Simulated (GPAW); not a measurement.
**1T-BiSBr monolayer: work function by functional and basis**

Aim: the work function of both faces of 1T-BiSBr monolayer, and its spread over functionals and bases. Where a layer proves gapped, the work function hangs on where the smearing puts the Fermi level, and the band edges take its place.

Program: GPAW 26.7.0. Level of theory: GPAW, PAW setups; layer in a repeated cell with vacuum, relaxation of atoms and in-plane cell, in the first sound run; inputs show where later runs differ. Results are calculated unless marked as measured.

## Step 1: Set-up

The cell holds 3 atoms: 1 Br, 1 Bi and 1 S. Cell: a = 4.156 Å, b = 4.156 Å, c = 16.900 Å, α = 90.0°, β = 90.0°, γ = 120.0°. Vacuum lies along c.

## Step 2: Relaxing the atoms

Forces are removed first; all later runs use this geometry.

File run.py:

```python
import json
import numpy as np
from ase import Atoms
from ase.filters import FrechetCellFilter
from ase.optimize import BFGS
from gpaw import GPAW, PW

slab = Atoms(
    ['Br', 'Bi', 'S'],
    positions=[
        [2.07813, 1.19981, 7.00000],
        [0.00000, 0.00000, 8.64422],
        [-0.00000, 2.39961, 9.90007]],
    cell=[[4.15625, 0.0, 0.0], [-2.07812, 3.59942, 0.0], [0.0, 0.0, 16.9001]],
    pbc=[True, True, True])

slab.calc = GPAW(mode=PW(600), xc='PBE', kpts={'size': (9, 9, 1), 'gamma': True},
                 occupations={'name': 'fermi-dirac', 'width': 0.05}, nbands='160%',
                 convergence={'density': 1e-05}, maxiter=200,
                 symmetry={'tolerance': 1e-3}, txt='slab.txt')
result = {}
# The in-plane cell is free; stress needs a cell that repeats along all three vectors
path = []
opt = BFGS(FrechetCellFilter(slab, mask=[1, 1, 0, 0, 0, 1]), maxstep=0.2)
opt.attach(lambda: path.append((slab.get_potential_energy(), slab.positions.tolist(), slab.get_forces().tolist())))
result['relaxed'] = bool(opt.run(fmax=0.02, steps=45))
result['path'] = path
result['cell'] = slab.cell.tolist()
print('in-plane lattice', slab.cell.cellpar().round(4)[[0, 1, 5]])
energy = slab.get_potential_energy()
fermi = slab.calc.get_fermi_level()
v = slab.calc.get_electrostatic_potential().mean((0, 1)) - fermi
n = slab.calc.get_pseudo_density().mean((0, 1))
L = slab.cell[2, 2]
z = np.arange(len(v)) * L / len(v)
low, high = slab.positions[:, 2].min(), slab.positions[:, 2].max()
below, above = np.interp([low - 4.8, high + 4.8], z, v)
slopes = [np.interp(x, z, np.gradient(v, z)) for x in (low - 4.8, high + 4.8)]
eps = np.array([[slab.calc.get_eigenvalues(k, s) for k in range(len(slab.calc.get_ibz_k_points()))]
                for s in range(slab.calc.get_number_of_spins())]) - fermi
top, bottom = eps[eps < 0].max(), eps[eps > 0].min()
dipole = slab.get_dipole_moment()[2]
print(f'energy {energy:.4f} eV, Fermi level {fermi:.4f} eV, dipole {dipole:.5f} e A')
print(f'potential 4.8 A off the faces, from the Fermi level: lower {below:.4f} eV, upper {above:.4f} eV')
print(f'slope of the potential there: lower {slopes[0]:.5f}, upper {slopes[1]:.5f} eV/A')
print(f'nearest levels on the mesh: {top:.4f} and {bottom:.4f} eV')
print('magnetic moment', round(slab.get_magnetic_moment(), 3))
result.update(energy=energy, fermi=fermi, dipole=dipole, below=below, above=above, slopes=slopes, edges=[top, bottom],
              z=z.tolist(), v=v.tolist(), n=n.tolist(), positions=slab.positions.tolist(),
              forces=slab.get_forces(apply_constraint=False).tolist(), moments=slab.get_magnetic_moments().tolist())
json.dump(result, open('result.json', 'w'))
```

Launch:

```bash
$ OMP_NUM_THREADS=1 OPENBLAS_NUM_THREADS=1 python run.py
```

What it wrote:

```text
Step          Energy          fmax
BFGS:    0      -11.757880        1.490516
BFGS:    1      -11.817673        1.253654
BFGS:    2      -11.952997        0.334718
BFGS:    3      -11.960098        0.257096
BFGS:    4      -11.966557        0.318066
BFGS:    5      -11.978697        0.356018
BFGS:    6      -11.994618        0.308477
BFGS:    7      -12.006927        0.171450
BFGS:    8      -12.011578        0.051077
BFGS:    9      -12.011955        0.009690
in-plane lattice [  4.1036   4.1036 119.9999]
energy -12.0120 eV, Fermi level -2.1485 eV, dipole 0.00257 e A
potential 4.8 A off the faces, from the Fermi level: lower 5.6947 eV, upper 5.6873 eV
slope of the potential there: lower 0.00185, upper 0.00191 eV/A
nearest levels on the mesh: -0.9323 and 0.8244 eV
magnetic moment 0.0
```

Wall time 3.7 min (1 thread of AMD EPYC 9R14 (Zen 4), shared host); peak memory 0.44 GiB.

This step gave:

| Item | Value |
| --- | --- |
| dipole along the normal | 0.002574 e·Å |
| levels nearest the Fermi level on the mesh | -0.9323, 0.8244 eV from the Fermi level |

The electrostatic potential energy of an electron (without an applied field's), less the Fermi level, planar mean by z:

z (Å), electrostatic potential energy of an electron (without an applied field's), less the Fermi level, planar mean (eV) and a bar from the least value:
```
      0.0        5.7 ##############################
      0.5        5.7 ##############################
      1.0        5.7 ##############################
      1.5        5.7 ##############################
      2.0        5.7 ##############################
      2.5        5.7 ##############################
      3.0        5.7 ##############################
      3.5        5.7 ##############################
      4.0        5.7 ##############################
      4.5        5.7 ##############################
      5.0        5.6 ##############################
      5.5        5.0 #############################
      6.0        2.2 ########################
      6.5       -6.5 ###########
      7.0       -6.9 ##########
      7.5       -0.6 ####################
      8.0       -3.5 ################
      8.5      -13.5 
      9.0      -12.1 ##
      9.5       -5.4 #############
     10.0      -10.1 #####
     10.5       -2.8 #################
     11.0        3.7 ###########################
     11.5        5.3 #############################
     12.0        5.6 ##############################
     12.5        5.7 ##############################
     13.0        5.7 ##############################
     13.5        5.7 ##############################
     14.0        5.7 ##############################
     14.5        5.7 ##############################
     15.0        5.7 ##############################
     15.5        5.7 ##############################
     16.0        5.7 ##############################
     16.5        5.7 ##############################
```

The pseudo valence density, planar mean by z:

| z (Å) | pseudo valence density, planar mean (e/Å³) |
| --- | --- |
| 3 | 1.4e-5 |
| 4 | 3.5e-4 |
| 5 | 0.00861 |
| 6 | 0.170 |
| 7 | 0.291 |
| 8 | 0.263 |
| 9 | 0.711 |
| 10 | 0.282 |
| 11 | 0.101 |
| 12 | 0.00485 |
| 13 | 2.3e-4 |
| 14 | 1.1e-5 |

The relaxation lowered the energy of the cell by 0.254 eV (energies extrapolated to zero smearing; the optimiser's log prints free energies). The largest force left on a free atom is 0.0097 eV/Å.

## Step 3: Plane waves, PBE

The work function is the vacuum plateau of the electrostatic potential less the Fermi level; a dipole layer lets the two faces have plateaus of their own.

This step: GPAW, PAW setups; slab in vacuum (GPAW 26.7.0).

The cell differs from the one that the last finished run ended in (c 16.900 → 17.356 Å).

run.py, as its differences from that of step 2:

```diff
@@ -3,4 +3,2 @@
 from ase import Atoms
-from ase.filters import FrechetCellFilter
-from ase.optimize import BFGS
 from gpaw import GPAW, PW
@@ -10,21 +8,14 @@
     positions=[
-        [2.07813, 1.19981, 7.00000],
-        [0.00000, 0.00000, 8.64422],
-        [-0.00000, 2.39961, 9.90007]],
-    cell=[[4.15625, 0.0, 0.0], [-2.07812, 3.59942, 0.0], [0.0, 0.0, 16.9001]],
-    pbc=[True, True, True])
+        [2.05180, 1.18461, 7.00000],
+        [-0.00000, 0.00000, 8.95797],
+        [0.00000, 2.36920, 10.35569]],
+    cell=[[4.10358, 0.0, 0.0], [-2.05179, 3.55381, 0.0], [0.0, 0.0, 17.3557]],
+    pbc=[True, True, False])
 
-slab.calc = GPAW(mode=PW(600), xc='PBE', kpts={'size': (9, 9, 1), 'gamma': True},
+slab.calc = GPAW(mode=PW(400), xc='PBE', kpts={'size': (9, 9, 1), 'gamma': True},
                  occupations={'name': 'fermi-dirac', 'width': 0.05}, nbands='160%',
                  convergence={'density': 1e-05}, maxiter=200,
+                 poissonsolver={'dipolelayer': 'xy'},
                  symmetry={'tolerance': 1e-3}, txt='slab.txt')
 result = {}
-# The in-plane cell is free; stress needs a cell that repeats along all three vectors
-path = []
-opt = BFGS(FrechetCellFilter(slab, mask=[1, 1, 0, 0, 0, 1]), maxstep=0.2)
-opt.attach(lambda: path.append((slab.get_potential_energy(), slab.positions.tolist(), slab.get_forces().tolist())))
-result['relaxed'] = bool(opt.run(fmax=0.02, steps=45))
-result['path'] = path
-result['cell'] = slab.cell.tolist()
-print('in-plane lattice', slab.cell.cellpar().round(4)[[0, 1, 5]])
 energy = slab.get_potential_energy()
```

What it wrote:

```text
energy -11.9551 eV, Fermi level -2.2433 eV, dipole 0.00160 e A
potential 4.8 A off the faces, from the Fermi level: lower 5.7038 eV, upper 5.6828 eV
slope of the potential there: lower -0.00006, upper 0.00002 eV/A
nearest levels on the mesh: -0.9316 and 0.8272 eV
magnetic moment 0.0
```

Wall time 11 s (1 thread); peak memory 0.21 GiB.

This step gave:

| Quantity | Value |
| --- | --- |
| dipole along the normal | 0.001596 e·Å |
| levels nearest the Fermi level on the mesh | -0.9316, 0.8272 eV from the Fermi level |
| upper work function | 5.683 eV |
| lower work function | 5.704 eV |
| upper ionisation energy | 6.614 eV |

The electrostatic potential energy of an electron (without an applied field's), less the Fermi level, planar mean by z:

z (Å), electrostatic potential energy of an electron (without an applied field's), less the Fermi level, planar mean (eV) and a bar from the least value:
```
      0.0        5.7 ##############################
      0.5        5.7 ##############################
      1.0        5.7 ##############################
      1.5        5.7 ##############################
      2.0        5.7 ##############################
      2.5        5.7 ##############################
      3.0        5.7 ##############################
      3.5        5.7 ##############################
      4.0        5.7 ##############################
      4.5        5.7 ##############################
      5.0        5.6 ##############################
      5.5        5.4 ##############################
      6.0        4.1 ############################
      6.5       -1.4 ####################
      7.0       -9.1 #########
      7.5       -3.0 ##################
      8.0       -0.9 #####################
      8.5       -8.2 ##########
      9.0      -15.3 
      9.5       -7.7 ###########
     10.0       -6.9 ############
     10.5       -8.6 ##########
     11.0        1.3 ########################
     11.5        4.7 #############################
     12.0        5.5 ##############################
     12.5        5.6 ##############################
     13.0        5.7 ##############################
     13.5        5.7 ##############################
     14.0        5.7 ##############################
     14.5        5.7 ##############################
     15.0        5.7 ##############################
     15.5        5.7 ##############################
     16.0        5.7 ##############################
     16.5        5.7 ##############################
     17.0        5.7 ##############################
```

Pseudo valence density, planar mean against z:

| z (Å) | pseudo valence density, planar mean (e/Å³) |
| --- | --- |
| 0.00 | 0 |
| 0.64 | 0 |
| 1.29 | 0 |
| 1.71 | 0 |
| 2.36 | 1.4e-6 |
| 3.00 | 5.7e-6 |
| 3.64 | 4.9e-5 |
| 4.07 | 1.9e-4 |
| 4.71 | 0.00144 |
| 5.36 | 0.0114 |
| 6.00 | 0.0867 |
| 6.43 | 0.232 |
| 7.07 | 0.268 |
| 7.71 | 0.245 |
| 8.36 | 0.302 |
| 8.78 | 0.869 |
| 9.43 | 0.487 |
| 10.07 | 0.333 |
| 10.71 | 0.261 |
| 11.14 | 0.133 |
| 11.78 | 0.0208 |
| 12.43 | 0.00280 |
| 13.07 | 3.9e-4 |
| 13.50 | 1.1e-4 |
| 14.14 | 1.6e-5 |
| 14.78 | 1.9e-6 |
| 15.43 | 0 |
| 15.86 | 0 |
| 16.50 | 0 |
| 17.14 | 0 |

The layer is gapped, so the Fermi level lies somewhere inside the gap, set by smearing and numerics, and these work functions are no property of the material; the band edges below the vacuum level are. The potential is flat to 5.6e-5 eV/Å where it is read, so the vacuum is wide enough.

## Step 4: Self-consistent run: xc = "RPBE"

The same geometry under RPBE, to see how far the functional moves the levels against the vacuum.

run.py, as its differences from that of step 3:

```diff
@@ -14,3 +14,3 @@
 
-slab.calc = GPAW(mode=PW(400), xc='PBE', kpts={'size': (9, 9, 1), 'gamma': True},
+slab.calc = GPAW(mode=PW(400), xc='RPBE', kpts={'size': (9, 9, 1), 'gamma': True},
                  occupations={'name': 'fermi-dirac', 'width': 0.05}, nbands='160%',
```

What it wrote:

```text
energy -11.1532 eV, Fermi level -2.1154 eV, dipole 0.00126 e A
potential 4.8 A off the faces, from the Fermi level: lower 5.5831 eV, upper 5.5664 eV
slope of the potential there: lower -0.00006, upper 0.00003 eV/A
nearest levels on the mesh: -0.9782 and 0.8737 eV
magnetic moment 0.0
```

It took 12 s on 1 thread; peak memory 0.21 GiB.

Numbers from this step:

```yaml
dipole_along_the_normal: 0.001258 e·Å
levels_nearest_the_fermi_level_on_the_mesh: -0.9782, 0.8737 eV from the Fermi level
upper_work_function: 5.566 eV
lower_work_function: 5.583 eV
upper_ionisation_energy: 6.545 eV
```

Electrostatic potential energy of an electron (without an applied field's), less the Fermi level, planar mean against z:

z (Å), electrostatic potential energy of an electron (without an applied field's), less the Fermi level, planar mean (eV) and a bar from the least value:
```
      0.0        5.6 ##############################
      0.5        5.6 ##############################
      1.0        5.6 ##############################
      1.5        5.6 ##############################
      2.0        5.6 ##############################
      2.5        5.6 ##############################
      3.0        5.6 ##############################
      3.5        5.6 ##############################
      4.0        5.6 ##############################
      4.5        5.6 ##############################
      5.0        5.5 ##############################
      5.5        5.3 ##############################
      6.0        4.0 ############################
      6.5       -1.5 ####################
      7.0       -9.3 #########
      7.5       -3.1 ##################
      8.0       -1.1 #####################
      8.5       -8.4 ##########
      9.0      -15.5 
      9.5       -7.9 ###########
     10.0       -7.0 ############
     10.5       -8.8 ##########
     11.0        1.2 ########################
     11.5        4.6 #############################
     12.0        5.4 ##############################
     12.5        5.5 ##############################
     13.0        5.6 ##############################
     13.5        5.6 ##############################
     14.0        5.6 ##############################
     14.5        5.6 ##############################
     15.0        5.6 ##############################
     15.5        5.6 ##############################
     16.0        5.6 ##############################
     16.5        5.6 ##############################
     17.0        5.6 ##############################
```

Pseudo valence density, planar mean against z:

```csv
z (Å),"pseudo valence density, planar mean (e/Å³)"
0.00,0
0.64,0
1.29,0
1.71,0
2.36,1.5e-6
3.00,6.3e-6
3.64,5.2e-5
4.07,2.0e-4
4.71,0.00149
5.36,0.0114
6.00,0.0868
6.43,0.233
7.07,0.268
7.71,0.245
8.36,0.301
8.78,0.869
9.43,0.487
10.07,0.333
10.71,0.262
11.14,0.133
11.78,0.0206
12.43,0.00284
13.07,4.1e-4
13.50,1.1e-4
14.14,1.7e-5
14.78,2.2e-6
15.43,0
15.86,0
16.50,0
17.14,0
```

Force by atom:

| atom | x (eV/Å) | y (eV/Å) | z (eV/Å) | size |
| --- | --- | --- | --- | --- |
| Br1 | 0.000 | 0.000 | -0.161 | 0.161 |
| Bi2 | 0.000 | 0.000 | 0.024 | 0.024 |
| S3 | 0.000 | 0.000 | 0.138 | 0.138 |

The highest filled level lies 0.978 eV under the Fermi level, so the ionisation energy from the upper face is 5.566 + 0.978 = 6.545 eV, against 6.614 eV in the base run.

## Step 5: Self-consistent run: xc = "vdW-DF2"

The same geometry under vdW-DF2, to see how far the functional moves the levels against the vacuum (the van der Waals functionals take revPBE setups).

run.py, as its differences from that of step 4:

```diff
@@ -14,3 +14,3 @@
 
-slab.calc = GPAW(mode=PW(400), xc='RPBE', kpts={'size': (9, 9, 1), 'gamma': True},
+slab.calc = GPAW(mode=PW(400), xc='vdW-DF2', kpts={'size': (9, 9, 1), 'gamma': True},
                  occupations={'name': 'fermi-dirac', 'width': 0.05}, nbands='160%',
```

What it wrote:

```text
energy -277.8835 eV, Fermi level -2.4827 eV, dipole 0.00043 e A
potential 4.8 A off the faces, from the Fermi level: lower 6.0547 eV, upper 6.0483 eV
slope of the potential there: lower -0.00011, upper 0.00008 eV/A
nearest levels on the mesh: -0.9342 and 0.8269 eV
magnetic moment 0.0
```

The job ended after 19 s (1 thread; peak memory 0.38 GiB).

Numbers from this step:

```
dipole along the normal                    : 4.30e-4 e·Å
levels nearest the Fermi level on the mesh : -0.9342, 0.8269 eV from the Fermi level
upper work function                        : 6.048 eV
lower work function                        : 6.055 eV
upper ionisation energy                    : 6.983 eV
```

Table of electrostatic potential energy of an electron (without an applied field's), less the Fermi level, planar mean by z:

| z (Å) | electrostatic potential energy of an electron (without an applied field's), less the Fermi level, planar mean (eV) |
| --- | --- |
| 0 | 6.05 |
| 1 | 6.05 |
| 2 | 6.05 |
| 3 | 6.05 |
| 4 | 6.05 |
| 5 | 5.98 |
| 6 | 4.36 |
| 7 | -9.05 |
| 8 | -1.04 |
| 9 | -15.5 |
| 10 | -6.86 |
| 11 | 1.54 |
| 12 | 5.81 |
| 13 | 6.04 |
| 14 | 6.05 |
| 15 | 6.05 |
| 16 | 6.05 |
| 17 | 6.05 |

The highest filled level lies 0.934 eV under the Fermi level, so the ionisation energy from the upper face is 6.048 + 0.934 = 6.983 eV, against 6.614 eV in the base run.

## Step 6: Self-consistent run: xc = "revPBE"

The same geometry under revPBE, to see how far the functional moves the levels against the vacuum.

run.py, as its differences from that of step 5:

```diff
@@ -14,3 +14,3 @@
 
-slab.calc = GPAW(mode=PW(400), xc='vdW-DF2', kpts={'size': (9, 9, 1), 'gamma': True},
+slab.calc = GPAW(mode=PW(400), xc='revPBE', kpts={'size': (9, 9, 1), 'gamma': True},
                  occupations={'name': 'fermi-dirac', 'width': 0.05}, nbands='160%',
```

What it wrote:

```text
energy -11.2267 eV, Fermi level -2.1295 eV, dipole 0.00128 e A
potential 4.8 A off the faces, from the Fermi level: lower 5.5861 eV, upper 5.5690 eV
slope of the potential there: lower -0.00006, upper 0.00002 eV/A
nearest levels on the mesh: -0.9680 and 0.8635 eV
magnetic moment 0.0
```

Elapsed: 11 s, on 1 thread; peak memory 0.21 GiB.

This step gave:

```
dipole along the normal                    : 0.001283 e·Å
levels nearest the Fermi level on the mesh : -0.9680, 0.8635 eV from the Fermi level
upper work function                        : 5.569 eV
lower work function                        : 5.586 eV
upper ionisation energy                    : 6.537 eV
```

Electrostatic potential energy of an electron (without an applied field's), less the Fermi level, planar mean against z:

z (Å), electrostatic potential energy of an electron (without an applied field's), less the Fermi level, planar mean (eV) and a bar from the least value:
```
        0        5.6 ##############################
        1        5.6 ##############################
        2        5.6 ##############################
        3        5.6 ##############################
        4        5.6 ##############################
        5        5.5 ##############################
        6        4.0 ############################
        7       -9.2 #########
        8       -1.0 #####################
        9      -15.4 
       10       -7.0 ############
       11        1.2 ########################
       12        5.4 ##############################
       13        5.6 ##############################
       14        5.6 ##############################
       15        5.6 ##############################
       16        5.6 ##############################
       17        5.6 ##############################
```

The highest filled level lies 0.968 eV under the Fermi level, so the ionisation energy from the upper face is 5.569 + 0.968 = 6.537 eV, against 6.614 eV in the base run.

(Part 1 of 2 ends here.)

[Logs are printed without paths, hosts, clocks, repeated set-up lines and the standing remarks that a program may print on its own settings, such as how far it seeks lower states.]

[Hosts, paths, dates, database ids (printed as entryN), source tags and the programs' standing remarks are cut or masked in the printed files.]
